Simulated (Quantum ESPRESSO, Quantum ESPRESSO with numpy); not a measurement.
# Calculated records

**Band extrema and thermoelectric coefficients of AlIn3As4 (ordered alloy, x = 0.75, cubic ordering, run in its primitive cell, cell built by hand)**

Symmetry: P-43m, No. 215, cubic system. The conventional cell has a = 5.969 Å, b = 5.969 Å, c = 5.969 Å, α = 90.00°, β = 90.00°, γ = 90.00°. In has 4 As at 2.62 Å nearest. Nearest to Al lie 4 As at 2.48 Å. As has 1 Al at 2.48 Å and 3 In at 2.62 Å nearest. Farther neighbours are not listed.

```xyz
8
Lattice="5.9687 0.0000 0.0000 0.0000 5.9687 0.0000 0.0000 0.0000 5.9687" Properties=species:S:1:pos:R:3 pbc="T T T"
In    0.0000    0.0000    2.9844
In    0.0000    2.9844    0.0000
In    2.9844    0.0000    0.0000
Al    2.9844    2.9844    2.9844
As    1.5547    1.5547    4.4140
As    1.5547    4.4140    1.5547
As    4.4140    1.5547    1.5547
As    4.4140    4.4140    4.4140
```

```yaml
method: DFT PBEsol, scalar-relativistic, plane waves, GBRV ultrasoft pseudopotentials
program: Quantum ESPRESSO 7.5 and Quantum ESPRESSO with numpy post-processing
settings_of_one_run: cutoff 40 Ry, 6×6×6 k-mesh, Gaussian occupations, smearing width 0.002 Ry, SCF threshold 1.00e-11 Ry
cost: 6 runs, 14 min in all on 4 MPI ranks of Arm Neoverse V1, shared host (the runs of this entry)
notes: The structure was built from a prototype and need not be the compound’s stable phase. The valence top is 3-fold degenerate, so holes have several branches whose masses depend on direction. Spin–orbit coupling, left out here, would split a branch off, which lowers the hole density of states and the p-type Seebeck coefficient. Semilocal functionals usually give gaps that are too small, and light masses that are too light along with them. Spin–orbit coupling is left out, which can shift and split bands of the heavier elements.
gap: 0.207 eV, direct
valence_band_maximum: Γ
conduction_band_minimum: Γ
electron_masses_m: 0.0168, 0.0168, 0.0168
hole_masses_along_100_from_the_top_branch_down_m: 0.554, 0.554, 0.0167
hole_masses_along_111_from_the_top_branch_down_m: 1.49, 1.49, 0.0161
seebeck_coefficient_at_300_k_p_type_1e19_cm_minus3_x_y_z: 375, 375, 375 µV/K
```

AlIn3As4 (ordered alloy, x = 0.75, cubic ordering, run in its primitive cell, cell built by hand) has a direct gap of 0.21 eV at this level, from Γ to Γ, with conductivity masses of 0.017 mₑ (from the curvature) for electrons and 0.54 mₑ (thermal average) for holes. The conduction valley is nearly isotropic.

[Launcher and loader lines and one remark on files are left out of these logs.]

[Logs are printed without paths, hosts, clocks, repeated set-up lines and the standing remarks that a program may print on its own settings, such as how far it seeks lower states.]

[Hosts, paths, dates, database ids (printed as entryN), source tags and the programs' standing remarks are cut or masked in the printed files.]
